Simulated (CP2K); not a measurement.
# NEXAFS of fulvene from linear-response TDDFT, part 3 of 3

Wanted: line positions and strengths at the C K edge of fulvene.

CP2K 2026.2; core excitations of fulvene by linear-response TDDFT with core-valence separation.

So far. Step 6 (GW2X on another functional, C K edge): Against PBEh(45%) in aug-cc-pVDZ, the leading lines move by +7.33 eV (C1, to 287.34), +7.03 eV (C2, to 287.72), +7.09 eV (C3, to 287.41) and +6.91 eV (C4, to 287.51). The next line of C1 over the strength cut lies 3.61 eV higher, against 4.57. Step 7 (Another basis, C K edge): Against PBEh(45%) in aug-cc-pVDZ, the leading lines move by -0.04 eV (C1, to 279.97), -0.01 eV (C2, to 280.68), +0.02 eV (C3, to 280.34) and -0.01 eV (C4, to 280.59).

## Step 8: Full TDDFT, C K edge

Level of this step: core excitations by linear-response TDDFT with core-valence separation, all-electron GAPW, PBEh(45%) (CP2K).

Changed: the Tamm–Dancoff approximation dropped. The orbitals of the earlier run with this functional and basis are copied in, so most of the SCF is skipped.

Contents of run.inp:

```
&GLOBAL
  PROJECT mol
  RUN_TYPE ENERGY
  PRINT_LEVEL LOW
  PREFERRED_DIAG_LIBRARY SCALAPACK
&END GLOBAL
&FORCE_EVAL
  &DFT
    BASIS_SET_FILE_NAME EMSL_BASIS_SETS
    POTENTIAL_FILE_NAME POTENTIAL
    AUTO_BASIS RI_XAS MEDIUM
    CHARGE 0
    &MGRID
      CUTOFF 300
      REL_CUTOFF 50
      NGRIDS 5
    &END MGRID
    &QS
      METHOD GAPW
    &END QS
    &POISSON
      PERIODIC NONE
      PSOLVER WAVELET
    &END POISSON
    &SCF
      SCF_GUESS RESTART
      EPS_SCF 1.0E-07
      MAX_SCF 60
    &END SCF
    &XC
      &XC_FUNCTIONAL
        &HYB_GGA_XC_PBEH
          _BETA 0.45
        &END HYB_GGA_XC_PBEH
      &END XC_FUNCTIONAL
      &HF
        FRACTION 0.45
        &MEMORY
          MAX_MEMORY 6000
        &END MEMORY
      &END HF
    &END XC
    &XAS_TDP
      &DONOR_STATES
        DEFINE_EXCITED BY_INDEX
        ATOM_LIST 1 2 3 4
        STATE_TYPES 1s 1s 1s 1s
        N_SEARCH 6
        LOCALIZE
      &END DONOR_STATES
      TAMM_DANCOFF F
      N_EXCITED 30
      GRID C 150 200
      &KERNEL
        RI_REGION 3
        &XC_FUNCTIONAL
          &HYB_GGA_XC_PBEH
            _BETA 0.45
          &END HYB_GGA_XC_PBEH
        &END XC_FUNCTIONAL
        &EXACT_EXCHANGE
          FRACTION 0.45
        &END EXACT_EXCHANGE
      &END KERNEL
    &END XAS_TDP
    &LOCALIZE
    &END LOCALIZE
  &END DFT
  &SUBSYS
    &CELL
      ABC 13 13 13
      PERIODIC NONE
    &END CELL
    &TOPOLOGY
      &CENTER_COORDINATES
      &END CENTER_COORDINATES
    &END TOPOLOGY
    &COORD
      C     1.964030   -0.037561    0.491749
      C     0.655208   -0.012713    0.163951
      C    -0.239834   -1.173286    0.024104
      C    -1.472386   -0.707707   -0.315529
      C    -1.421098    0.762807   -0.408422
      C    -0.157581    1.180749   -0.124882
      H     2.544277    0.882236    0.571048
      H     2.480007   -0.977619    0.688856
      H     0.062402   -2.205937    0.173986
      H    -2.362620   -1.306908   -0.494771
      H    -2.268311    1.395191   -0.665530
      H     0.215904    2.200748   -0.104559
    &END COORD
    &KIND C
      BASIS_SET aug-cc-pVDZ
      POTENTIAL ALL
    &END KIND
    &KIND H
      BASIS_SET aug-cc-pVDZ
      POTENTIAL ALL
    &END KIND
  &END SUBSYS
&END FORCE_EVAL
```

Started as:

```console
$ OMP_NUM_THREADS=4 cp2k.psmp -i run.inp -o run.out
```

Numbers of over 12 decimals in the logs are rounded to 6 here.

Output:

```text
 [... SCF ...]
 Total energy:                                              -231.958985
 [...]
  # Start of calculations for donor state of type 1s for atom   2 of kind C
    The following localized MO(s) have been associated with the donor state(s)
    based on the overlap with the components of a minimal STO basis:
                                             Spin   MO index     overlap(sum)
                                                1          2          0.98444
[...]
Mulliken population analysis retricted to the associated MO(s) yields:
                                                  Spin  MO index     charge
                                                     1         3      0.979
    Calculations done:
    First singlet XAS excitation energy (eV):                280.601420
  !===========================================================================!
  !     End of TDDFPT driven X-rays absorption spectroscopy calculations      !
  !===========================================================================!
 ENERGY| Total FORCE_EVAL ( QS ) energy [hartree]           -231.958985
```

Wall time 90 s (4 threads of AMD EPYC 7571, shared host); peak memory 2.2 GiB.

Against PBEh(45%) in aug-cc-pVDZ, the leading lines stay where they were.

## Step 9: Scalar relativity, C K edge

Changed: relativity from none to ZORA.

Contents of run.inp:

```
&GLOBAL
  PROJECT mol
  RUN_TYPE ENERGY
  PRINT_LEVEL LOW
  PREFERRED_DIAG_LIBRARY SCALAPACK
&END GLOBAL
&FORCE_EVAL
  &DFT
    BASIS_SET_FILE_NAME EMSL_BASIS_SETS
    POTENTIAL_FILE_NAME POTENTIAL
    AUTO_BASIS RI_XAS MEDIUM
    CHARGE 0
    &MGRID
      CUTOFF 300
      REL_CUTOFF 50
      NGRIDS 5
    &END MGRID
    &QS
      METHOD GAPW
    &END QS
    &POISSON
      PERIODIC NONE
      PSOLVER WAVELET
    &END POISSON
    &SCF
      SCF_GUESS ATOMIC
      EPS_SCF 1.0E-07
      MAX_SCF 60
    &END SCF
    &RELATIVISTIC
      METHOD ZORA
      ZORA_TYPE MP
      TRANSFORMATION ATOM
    &END RELATIVISTIC
    &XC
      &XC_FUNCTIONAL
        &HYB_GGA_XC_PBEH
          _BETA 0.45
        &END HYB_GGA_XC_PBEH
      &END XC_FUNCTIONAL
      &HF
        FRACTION 0.45
        &MEMORY
          MAX_MEMORY 6000
        &END MEMORY
      &END HF
    &END XC
    &XAS_TDP
      &DONOR_STATES
        DEFINE_EXCITED BY_INDEX
        ATOM_LIST 1 2 3 4
        STATE_TYPES 1s 1s 1s 1s
        N_SEARCH 6
        LOCALIZE
      &END DONOR_STATES
      TAMM_DANCOFF T
      N_EXCITED 30
      GRID C 150 200
      &KERNEL
        RI_REGION 3
        &XC_FUNCTIONAL
          &HYB_GGA_XC_PBEH
            _BETA 0.45
          &END HYB_GGA_XC_PBEH
        &END XC_FUNCTIONAL
        &EXACT_EXCHANGE
          FRACTION 0.45
        &END EXACT_EXCHANGE
      &END KERNEL
    &END XAS_TDP
    &LOCALIZE
    &END LOCALIZE
  &END DFT
  &SUBSYS
    &CELL
      ABC 13 13 13
      PERIODIC NONE
    &END CELL
    &TOPOLOGY
      &CENTER_COORDINATES
      &END CENTER_COORDINATES
    &END TOPOLOGY
    &COORD
      C     1.964030   -0.037561    0.491749
      C     0.655208   -0.012713    0.163951
      C    -0.239834   -1.173286    0.024104
      C    -1.472386   -0.707707   -0.315529
      C    -1.421098    0.762807   -0.408422
      C    -0.157581    1.180749   -0.124882
      H     2.544277    0.882236    0.571048
      H     2.480007   -0.977619    0.688856
      H     0.062402   -2.205937    0.173986
      H    -2.362620   -1.306908   -0.494771
      H    -2.268311    1.395191   -0.665530
      H     0.215904    2.200748   -0.104559
    &END COORD
    &KIND C
      BASIS_SET aug-cc-pVDZ
      POTENTIAL ALL
    &END KIND
    &KIND H
      BASIS_SET aug-cc-pVDZ
      POTENTIAL ALL
    &END KIND
  &END SUBSYS
&END FORCE_EVAL
```

Output:

```text
 [... SCF ...]
 Total energy:                                              -232.084794
 [...]
  # Start of calculations for donor state of type 1s for atom   2 of kind C
    The following localized MO(s) have been associated with the donor state(s)
    based on the overlap with the components of a minimal STO basis:
                                             Spin   MO index     overlap(sum)
                                                1          2          0.97039
[...]
Mulliken population analysis retricted to the associated MO(s) yields:
                                                  Spin  MO index     charge
                                                     1         3      0.964
    Calculations done:
    First singlet XAS excitation energy (eV):                280.832242
  !===========================================================================!
  !     End of TDDFPT driven X-rays absorption spectroscopy calculations      !
  !===========================================================================!
 ENERGY| Total FORCE_EVAL ( QS ) energy [hartree]           -232.084794
```

It took 4 min on 4 threads; peak memory 2.2 GiB.

Against PBEh(45%) in aug-cc-pVDZ, the leading lines move by +0.27 eV (C1, to 280.28), +0.27 eV (C2, to 280.96), +0.09 eV (C3, to 280.41) and +0.23 eV (C4, to 280.83).

## Step 10: The C K edge level by level

```
           level  exact exchange (%)  C1 (eV)  C2 (eV)  C3 (eV)  C4 (eV)
            PBE0                  25   274.47   274.75   274.30   274.60
       PBEh(45%)                  45   280.01   280.69   280.32   280.60
     PBE0 + GW2X                  25   287.34   287.72   287.41   287.51
PBEh(45%) + GW2X                  45   285.72   286.41   286.14   286.28
```

Leading lines.

## Step 11: Summary of results

* C 1s ionisation energy, PBEh(45%) + GW2X: C1 292.24, C2 292.14, C3 291.67 and C4 291.71 eV
* C K edge, leading lines, PBEh(45%) + GW2X: C1 285.72 eV, C2 286.41 eV, C3 286.14 eV and C4 286.28 eV

What this shows: ZORA raises the C K line by 0.27 eV in this basis. With GW2X the ionisation energy of C1 follows the functional less (292.00 and 292.24 eV) than the term value does (4.66 and 6.52 eV). At the C K edge the leading line of C1 moves from 274.5 eV (PBE0) to 280.0 eV (PBEh(45%)); with GW2X it lies at 287.3 eV (PBE0) and 285.7 eV (PBEh(45%)). At PBEh(45%) + GW2X the leading lines run from C1 (bonded to C and 2 H) to C2 (bonded to 3 C) over 0.69 eV. Lines are vertical, at one geometry, with no vibrational structure. GW2X ionisation energies and lines can be off by 1 to 2 eV either way, and a good line position may hide errors that cancel. These values hold no scalar relativity, about 0.1 eV for C 1s. Rydberg lines, and the discretised continuum above threshold, depend on the basis and the box.

[Banner, clock and machine lines of the logs are left out without a mark of their own.]

[Logs are printed without paths, hosts, clocks, repeated set-up lines and the standing remarks that a program may print on its own settings, such as how far it seeks lower states.]

[Hosts, paths, dates, database ids (printed as entryN), source tags and the programs' standing remarks are cut or masked in the printed files.]
